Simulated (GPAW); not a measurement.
Computed results, one entry a study.

Work function of 1T-GeBr2 monolayer at several levels. The cell holds 3 atoms: 2 Br and 1 Ge. Cell: a = 4.067 Å, b = 4.067 Å, c = 21.209 Å, α = 90.0°, β = 90.0°, γ = 120.0°. Vacuum lies along c. The calculation used GPAW, PAW setups; slab in vacuum (and 2 further levels or steps) in GPAW 26.7.0, with mode pw, cutoff 400 eV, PBE, k mesh (12, 12), fermi-dirac smearing, smearing width 0.05 eV, nbands 200, dipole on, probe 6.8 Å, vac 9 Å in one of its runs. The work function, upper and lower face (Fermi level placed in the gap by the smearing) is 5.188 and 5.196 eV. The ionisation energy from the upper face (highest filled level on the mesh) is 6.61 eV, the electron affinity from the upper face (lowest empty Kohn-Sham level on the mesh) is 4.26 eV and the dipole along the normal is 0.0012 e Å, near the numerical noise. It took 9 runs, 10 min in all on 1 thread of AMD EPYC 7B13 (Zen 3), shared host (the runs of this entry). With plane waves and PBE the ionisation energy from the upper face is 6.61 eV and the Kohn-Sham electron affinity 4.26 eV. The levels nearest the Fermi level on the mesh lie 2.35 eV apart, so the slab is gapped there: the smearing puts the Fermi level inside the gap, and from either face the ionisation energy is the work function plus 1.4 eV. Both are Kohn-Sham levels on the mesh, and semilocal gaps are too small, so the affinity tends to come out too large and the ionisation energy too small. Work functions of a gapped slab move with the place of the Fermi level in the gap; over the runs without a planted fault the highest filled level on the mesh lies 6.37 (lcao) to 7.03 eV (vdW-DF2) under the upper vacuum level. The layer's cell and atoms come from the relaxation; spin-orbit coupling and temperature are left out.

```xyz
3
Lattice="4.0669 0.0000 0.0000 -2.0334 3.5220 0.0000 0.0000 0.0000 21.2086" Properties=species:S:1:pos:R:3
Br    2.0334    1.1740    9.0000
Ge    0.0000    0.0000   10.6043
Br    0.0000    2.3480   12.2086
```

[Logs are printed without paths, hosts, clocks, repeated set-up lines and the standing remarks that a program may print on its own settings, such as how far it seeks lower states.]

[Hosts, paths, dates, database ids (printed as entryN), source tags and the programs' standing remarks are cut or masked in the printed files.]
